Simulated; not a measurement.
# HfS2 on SnS2: bands of a van der Waals stack

Aim: the bands of HfS2 on SnS2, sorted by sheet, and how their edges line up.

Calculated with an electronic-structure code; DFT, PBE, plane-wave PAW, default files, scalar-relativistic, in the first sound run; inputs show where later runs differ.

Most raw output is cut from this account.

### 1. The starting structure

The cell holds 6 atoms: 4 S, 1 Hf and 1 Sn. Cell: a = 3.658 Å, b = 3.658 Å, c = 22.931 Å, α = 90.0°, β = 90.0°, γ = 120.0°. It derives from HfS2 and SnS2. How the cell was made: stack; lower: SnS2; upper: HfS2; cells lower: 1; cells upper: 1; strain percent: 0.5. Regions: upper, 3 atoms (2 S and 1 Hf); lower, 3 atoms (2 S and 1 Sn). Vacuum lies along c.

### 2. Relaxation

The cut or typed positions aren't at rest, and spectra shift with geometry, so the relaxation comes first. A dipole correction cancels the field between unlike faces. A dispersion term is on, which sets the spacing of the sheets.

Input file input.yaml:

```yaml
crystal:
  lattice:
    - [3.65775553, 0.0, 0.0]
    - [-1.828877765, 3.1677092098, 0.0]
    - [0.0, 0.0, 22.9308705265]
  atoms:
    - { symbol: S, position: [0.666666667, 0.333333334, 0.694734659] }
    - { symbol: Hf, position: [0.0, 0.0, 0.632399341] }
    - { symbol: S, position: [0.333333333, 0.666666666, 0.570064023] }
    - { symbol: S, position: [0.666666667, 0.333333333, 0.432694619] }
    - { symbol: Sn, position: [0.333333333, 0.666666667, 0.36898757] }
    - { symbol: S, position: [0.0, 0.0, 0.305265341] }
kpoints:
  mp_grid: { grid: [12, 12, 1] }
scf:
  occupations: { method: fermi_dirac, width: 0.02 }
  n_extra_bands: 8
hamiltonian:
  xc: pbe
  pseudopotentials: { kind: paw }
  dispersion: d3bj
output:
  forces: true
  write_potential: true
  volumetric_format: []
efield:
  axis: 3
  dipole_correction: true
relax:
  f_tol: 0.03
  max_steps: 45
```

Launch:

```bash
$ dft run input.yaml --threads 8 --pin off --max-ram 14336MiB --backend cpu --events-out ev --progress --plain --runs-dir out
```

Elapsed: 8.1 s, on 8 threads of Arm Neoverse V2, shared host; peak memory 0.87 GiB.

Relaxation path:

```
step  energy less that of the first step (eV)  largest force component (eV/Å)
   1                                   0.0000                          0.3069
   2                                  -0.0015                          0.3747
   3                                  -0.0163                          0.0272
   4                                  -0.0163                          0.0278
```

Forces are held to the 6 operations that the run works with; a distortion that breaks them can't arise in this run.

The atoms that moved most (Å):

```
atom     dx     dy      dz  length
  S4  0.000  0.000   0.112   0.112
  S3  0.000  0.000  -0.098   0.098
 Hf2  0.000  0.000  -0.092   0.092
 Sn5  0.000  0.000   0.092   0.092
  S1  0.000  0.000  -0.084   0.084
  S6  0.000  0.000   0.070   0.070
```

The relaxed structure:

```xyz
6
Lattice="3.6578 0.0000 0.0000 -1.8289 3.1677 0.0000 0.0000 0.0000 22.9309" Properties=species:S:1:pos:R:3
S     1.8289    1.0559   15.8464
Hf    0.0000    0.0000   14.4095
S     0.0000    2.1118   12.9745
S     1.8289    1.0559   10.0345
Sn    0.0000    2.1118    8.5528
S     0.0000    0.0000    7.0699
```

Numbers from this step:

```yaml
free_energy: -25361.2834 eV
fermi_energy: 1.401 eV
symmetry_operations: 6
gap_on_the_k_mesh: 1.262 eV
ionisation_potential_upper_face: 6.447 eV
upper_vacuum_level_less_the_lowest_empty_level_kohn_sham_affinity: 5.184 eV
ionisation_potential_lower_face: 6.449 eV
```

The relaxation ends 2.7 meV an atom lower, with a largest force component of 0.028 eV/Å.

### 3. Unfolding onto the small cell

The two sheets share one cell, so nothing needs unfolding; each state is weighed by the sheet it lies on.

Input file input.yaml:

```yaml
crystal:
  lattice:
    - [3.65775553, 0.0, 0.0]
    - [-1.828877765, 3.1677092098, 0.0]
    - [0.0, 0.0, 22.9308705265]
  atoms:
    - { symbol: S, position: [0.6666666667, 0.3333333333, 0.6910497011] }
    - { symbol: Hf, position: [0.0, 0.0, 0.6283899623] }
    - { symbol: S, position: [0.3333333333, 0.6666666667, 0.5658096249] }
    - { symbol: S, position: [0.6666666667, 0.3333333333, 0.4375990759] }
    - { symbol: Sn, position: [0.3333333333, 0.6666666667, 0.3729836189] }
    - { symbol: S, position: [0.0, 0.0, 0.30831357] }
kpoints:
  mp_grid: { grid: [12, 12, 1] }
scf:
  occupations: { method: fermi_dirac, width: 0.02 }
  n_extra_bands: 9
hamiltonian:
  xc: pbe
  pseudopotentials: { kind: paw }
output:
  forces: true
  write_potential: true
  volumetric_format: []
  efg: { contact_densities: true }
  dos:
    projected: true
    de: 0.05
    e_range: [-30, 12]
    method: { smearing: { sigma: 0.12, scheme: gaussian } }
  eigenstates:
    kpoints:
      - [-0.33333333, -0.33333333, 0.0]
      - [-0.36666667, -0.31666667, 0.0]
      - [-0.4, -0.3, 0.0]
      - [-0.43333333, -0.28333333, 0.0]
      - [-0.46666667, -0.26666667, 0.0]
      - [0.5, -0.25, 0.0]
      # [... 40 more points ...]
      - [-0.36666667, -0.36666667, 0.0]
      - [-0.35, -0.35, 0.0]
    e_range: [-6.0, 4.0]
    unfold:
      supercell_matrix: [[1, 1, 0], [-1, 0, 0], [0, 0, 1]]
      layers: { axis: 3, edges: [0.013048, 0.501705, 0.986315] }
efield:
  axis: 3
  dipole_correction: true
```

Elapsed: 9.9 s, on 8 threads; peak memory 1.1 GiB.

Numbers from this step:

| Item | Value |
| --- | --- |
| free energy | -25359.6303 eV |
| zero of energy | valence-band maximum |
| share of occupied states in no projected shell | 0.0051 of the occupied states in the window |
| ionisation potential, upper face | 6.446 eV |
| ionisation potential, lower face | 6.448 eV |

A(k,E), total over k along the path and E. Zero: valence-band maximum.

Values in eV⁻¹, 12 rows by 16 columns, each cell a mean:
```
1.50 1.39 0.88 0.38 0.92 1.33 1.57 1.37 1.57 1.72 0.76 0.23 0.18 0.22 0.67 1.43
2.18 2.27 2.82 3.34 3.32 2.92 2.05 2.45 2.31 1.11 0.20 0.11 0.10 0.16 1.35 2.17
0.30 0.30 0.27 0.29 0.38 1.03 2.42 1.73 1.25 1.54 1.95 0.92 0.49 1.85 1.23 0.32
0.08 0.08 0.09 0.11 0.13 0.17 0.24 0.20 0.17 0.22 0.59 1.67 2.09 0.70 0.11 0.08
0.09 0.10 0.13 0.18 0.30 0.43 1.12 0.66 0.36 0.27 0.20 0.20 0.21 0.15 0.10 0.09
0.35 0.84 1.37 1.73 2.42 4.86 5.53 5.20 3.54 2.72 2.39 2.10 1.97 1.27 0.59 0.34
2.56 2.76 2.44 3.08 4.07 3.53 3.20 3.79 3.78 2.49 2.71 2.88 2.86 2.95 2.69 2.55
3.47 2.58 2.63 2.69 2.05 1.76 0.80 1.00 2.24 2.99 1.96 1.61 1.52 2.05 2.94 3.50
0.56 2.31 2.84 2.42 3.06 2.05 2.35 2.26 2.24 2.57 3.36 3.90 4.27 3.70 2.54 0.59
3.91 2.70 2.89 3.75 2.06 0.84 0.37 0.51 1.48 2.67 1.75 1.36 1.23 1.86 2.69 3.89
3.47 3.08 2.20 0.72 0.66 1.15 1.20 1.19 0.97 0.90 2.09 1.08 0.34 0.52 2.16 3.44
0.24 0.30 0.18 0.10 0.09 0.22 0.24 0.23 0.14 0.09 0.24 1.56 2.26 2.13 0.93 0.25
```
Columns: k along the path (Å⁻¹) from 0 to 2.71; rows upwards: E (eV) from -5.07 to 3.64.

A(k,E), top over k along the path and E. Zero: valence-band maximum.

Ten even steps from '_' (0.04 eV⁻¹) to '@' (4.78 eV⁻¹), each cell a mean:
```
====--..________::--..________::----==::______________::====
....::----::______..----::----::----______________________..
--------==++++==--::........::--::____________________..----
________..::----++**##**++**++::..__________________::::____
____________________..::==--::::----::____________::..______
____________________________________::------------..________
____________________________________________....____________
____________________________________________________________
______________________..::..________________________________
____________..::::--==######++----::..______________________
__________::::....==++--::--++==--::--::........____________
______::--::..::==--::______..--::====++==------::....______
..::--::....::--::::..........::..____..--======++++--::....
@@##--..::--::::::______________::..________......--==++##@@
::==**##**====--..______________..--::--========++****++--::
____..======--========******========++++==========------____
..::--......::::::--==::::::----::..::::..::------::..----..
##++------==++++--..__________..--====----::......::----++##
==--::--==--::::------::..::::--------::..____________..::==
....::::..__________..::::::..________..--..________..--::..
__________________________________________::--::::--::______
____________________________________________......__________
```
Columns: k along the path (Å⁻¹) from 0 to 2.71; rows upwards: E (eV) from -5.07 to 3.64.

A(k,E), bottom over k along the path and E. Zero: valence-band maximum.

Ten even steps from '_' (0.02 eV⁻¹) to '@' (4.71 eV⁻¹), each cell a mean:
```
______________________..--::________________________________
____________________________________________________________
______....::--------::______::----..________________________
--------::....______..------..____::::______________..------
____________________________________..--..________::--______
________________________________________::--::::--::________
____________________________________________..::..__________
____________________________________________________________
____________________________________________________________
______________......::::::::::--::::..______________________
__..::----::::..--++##%%@@%%++------==++++++++++++--::..____
**++--....::==****==--######**==::----::::..::::::==++++****
..::----------==::--##==--==**%%++..____....................
__________::::__..==--______::::==**::______________________
______..--::____==--__________::..::++**==::::::::..________
______--::__..--==______________::....::==++**++++----______
__..--..__..--==________________..::________....::--::--..__
----..::::----..__________________....____________..--::----
++==--::::--..______________________::..______________--==++
======----..__________________________::::..________..--====
________________________________________..----::::----..____
____________________________________________......__________
```
Columns: k along the path (Å⁻¹) from 0 to 2.71; rows upwards: E (eV) from -5.07 to 3.64.

Peaks of A(k,E) at the labelled points: for each region the eleven nearest the zero at most, each over 6 % of that point's highest, and the highest may be left out; weight and spread sum the levels within three half widths or 0.3 eV, so near peaks share levels. Peaks of the spectral function, the first 40 of 62 rows:

```
point  weight on  E (eV)  A (1/eV)  weight near the peak  rms spread of levels (eV)
    K      total   -3.93     7.106                     3                      0.131
    K      total   -3.53     6.257                     4                      0.133
    K      total   -3.35     7.483                     3                      0.089
    K      total   -1.77     8.875                     3                      0.031
    K      total   -0.97     6.458                     2                      0.011
    K      total    2.37     3.415                     1                          0
    K      total    2.77     3.443                     1                          0
    K      total    3.67     6.375                     2                      0.008
    K        top   -3.65     3.573                 2.082                       0.19
    K        top   -3.35     6.036                 1.915                      0.043
    K        top   -1.77      8.45                  2.89                      0.031
    K        top    2.77     3.241                 0.995                          0
    K        top    3.67     6.212                 1.955                      0.008
    K     bottom   -3.93     5.877                 1.899                      0.068
    K     bottom   -3.53     3.511                 1.205                       0.08
    K     bottom   -1.79     0.428                  0.11                      0.035
    K     bottom   -0.97     6.021                 1.911                      0.011
    K     bottom    2.37     3.066                 0.961                          0
    Γ      total   -3.95     3.238                     1                          0
    Γ      total   -2.61     6.416                     2                          0
    Γ      total   -1.43     3.526                     1                          0
    Γ      total   -0.79     7.225                     2                          0
    Γ      total   -0.43     10.17                     3                      0.015
    Γ      total    0.01     6.962                     2                          0
    Γ      total    2.11     7.683                     3                      0.062
    Γ      total    2.93     3.436                     1                          0
    Γ      total    3.55     3.311                     1                          0
    Γ        top   -3.95     2.975                 0.927                          0
    Γ        top   -2.61     6.354                 1.999                          0
    Γ        top   -1.43     1.192                  0.34                          0
    Γ        top   -0.45     2.472                 0.673                      0.005
    Γ        top    0.01     6.401                 1.978                          0
    Γ        top    2.09     6.533                 2.097                      0.028
    Γ        top    2.93     3.031                 0.919                          0
    Γ     bottom   -1.43     2.333                  0.66                          0
    Γ     bottom   -0.79     6.875                 1.992                          0
    Γ     bottom   -0.43     7.742                 2.327                      0.011
    Γ     bottom    2.23     2.903                 0.903                      0.004
    Γ     bottom    3.55     3.128                 0.979                          0
    M      total   -4.71      4.66                     2                      0.062
```

The DOS has structure finer than the step of the table below, so its rows give means over 1 eV, whole bins alone (the curve runs from -23.0 to 5.30 eV). Peaks (eV: height): total -21.1: 35.3, -11.9: 52.4, -2.4: 9.32; S 3p -3.2: 4.85, -2.4: 6.47, -1.0: 6.42, -0.6: 7.06; Hf 4f -11.9: 48.0; S 3s -12.0: 4.02, -11.3: 8.87; Hf 5d -3.3: 0.967, -2.4: 1.88, 2.3: 1.99, 4.1: 4.39.

* holds the states left over by the projection beside any projected weight of its own. DOS against E, zero at the valence-band maximum; means over each step; 7 of 10 lines; values in states/eV/cell:

```
E (eV)   total     S 3p    Hf 4f     S 3s    Hf 5d    Sn 5p    Sn 5s
   -22  1.7e-4        0        0        0        0        0        0
   -21   10.00   0.0278        0   0.0207        0  0.00346   4.8e-4
   -20       0        0        0        0        0        0        0
   -19       0        0        0        0        0        0        0
   -18       0        0        0        0        0        0        0
   -17       0        0        0        0        0        0        0
   -16       0        0        0        0        0        0        0
   -15       0        0        0        0        0        0        0
   -14   0.192  0.00883        0    0.113   4.0e-5   0.0111   0.0582
   -13   0.942   0.0376  0.00379    0.565  0.00143    0.123    0.138
   -12    17.0   0.0653     13.5     2.61    0.192    0.358   0.0567
   -11    3.83   0.0278    0.448     2.90    0.237    0.118   0.0306
   -10       0        0        0        0        0        0        0
    -9       0        0        0        0        0        0        0
    -8       0   1.9e-5        0        0        0        0   3.2e-5
    -7   0.978    0.368        0   0.0864   1.9e-4  0.00252    0.513
    -6   0.724    0.263        0    0.157   7.1e-4  0.00265    0.296
    -5   0.739    0.394        0   0.0998   0.0480   0.0818   0.0801
    -4    3.23     2.06   8.4e-4    0.157    0.355    0.427  0.00815
    -3    4.92     3.50  0.00103    0.120    0.708    0.435   0.0174
    -2    5.48     4.07  0.00221    0.138    0.841    0.307   0.0143
    -1    6.50     5.97  0.00406   0.0612    0.233    0.101  0.00948
     0    1.43     1.37  0.00149  0.00746   0.0276  0.00424   6.7e-4
     1   0.313    0.114        0  0.00593    0.111  0.00222   0.0567
     2    3.11     1.08   3.7e-4   0.0355     1.30   0.0375    0.486
     3    1.97    0.580   5.2e-4   0.0161     1.09   0.0213    0.169
     4    2.90    0.355   4.3e-4   0.0533     2.11    0.171  0.00222
```

Sums over each group's atoms; a table of it gives point samples, which can step over narrow peaks. The DOS of the group by E, zero at the valence-band maximum; 7 of 10 lines; values in states/eV:

```
E (eV)  upper: Hf 4f  upper: S 3p  lower: S 3p  upper: S 3s  lower: S 3s  upper: Hf 5d  lower: Sn 5p
   -16             0            0            0            0            0             0             0
   -14             0       3.2e-5      0.00113       7.7e-5       0.0157             0        4.9e-4
   -12          26.1       0.0503       0.0333         1.78         1.47         0.205         0.477
   -10             0            0            0            0            0             0             0
    -8             0            0            0            0            0             0             0
    -6             0      0.00190        0.265       6.7e-5        0.166        4.1e-4       0.00304
    -4        8.9e-4         1.11        0.932       0.0711       0.0677         0.345         0.408
    -2       0.00269         2.93         1.53        0.122       0.0532         0.734         0.308
     0       0.00101        0.433        0.125       9.9e-4      0.00113       0.00914       0.00153
     2        3.1e-4        0.252        0.590       0.0225      0.00815          1.23        0.0243
     4        5.3e-4        0.406       0.0228       0.0113       0.0439          3.74         0.134
```

This run's widths, added to any smearing of the DOS itself: Gaussian 0.2 eV, Lorentzian 0.1 eV plus 0.08 an eV of depth. Intensity against binding energy, zero at the valence-band maximum; values in % of the maximum within 13 eV:

```
binding energy (eV)  21.2 eV  150 eV  1486.7 eV  2984.3 eV  8047.8 eV
                 -1     1.33   0.420      0.252      0.312      0.499
                  0     12.9    2.97      0.653      0.828       1.34
                  1     61.0    11.9       2.59       3.83       7.29
                  2     78.6    13.3       3.53       6.22       14.1
                  3     59.9    9.87       2.90       5.18       12.4
                  4     33.1    5.65       2.17       3.95       10.7
                  5     6.22    1.57       1.08       1.68       4.77
                  6     2.05    1.20       1.26       2.07       7.66
                  7     1.42    1.50       1.68       2.64       10.1
                  8    0.560    2.16       2.15       2.40       3.84
                  9    0.349    3.85       3.79       4.05       5.20
                 10    0.249    9.00       8.77       9.39       12.0
                 11        -    36.0       34.5       37.8       51.4
                 12        -    94.2       94.3       94.0       92.7
                 13        -    19.7       19.8       20.8       25.8
                 14        -    6.30       6.47       6.97       9.35
                 15        -    3.01       3.17       3.46       4.38
                 16        -    1.76       1.99       2.29       2.95
                 17        -    1.15       1.51       1.91       2.61
                 18        -   0.810       1.44       2.08       3.06
                 19        -   0.604       1.89       3.14       4.94
                 20        -   0.473       3.89       7.15       11.7
                 21        -   0.391       8.32       15.8       26.2
                 22        -   0.311       4.19       7.87       13.0
```

Maxima picked by a test of local sharpness, so broad peaks and shoulders can be missing; peaks within 0.45 eV of a curve's cut are left out. Valence peaks, by row:

```
photon energy (eV)  binding energy (eV)  height (% of the maximum within 13 eV)  main shell  its share (%)
              21.2                3.223                                   66.05        S 3p          65.46
              21.2                2.373                                     100        S 3p          58.48
              21.2                1.273                                   67.08        S 3p          83.24
               150                11.82                                     100       Hf 4f          93.81
               150                3.223                                   11.08        S 3p          91.08
               150                2.323                                   14.83        S 3p          92.75
               150                1.273                                   13.51        S 3p          94.94
              1487                21.07                                   8.346       Sn 4d          95.63
              1487                11.87                                     100       Hf 4f          95.77
              1487                2.373                                    4.55       Hf 5d          48.18
              2984                21.07                                   15.89       Sn 4d          97.54
              2984                11.82                                     100       Hf 4f          89.43
              2984                3.223                                   5.669       Hf 5d          49.83
              2984                2.373                                   8.458       Hf 5d          61.36
              2984                1.273                                   4.131        S 3p          42.06
              8048                21.07                                    26.3       Sn 4d             98
              8048                11.77                                     100       Hf 4f          61.06
              8048                6.873                                   10.37       Sn 5s          72.33
              8048                3.273                                   13.63       Hf 5d          46.88
              8048                2.373                                   19.38       Hf 5d          61.06
              8048                1.323                                   8.318       Hf 5d          38.03
```

(Part 1 of 3 ends here.)

[Logs are printed without paths, hosts, clocks, repeated set-up lines and the standing remarks that a program may print on its own settings, such as how far it seeks lower states.]

[Hosts, paths, dates, database ids (printed as entryN), source tags and the programs' standing remarks are cut or masked in the printed files.]

[Maps of the electrostatic potential energy from the program leave out the sawtooth potential of an applied field or a dipole correction, so their vacuum need not be flat; work functions include it.]
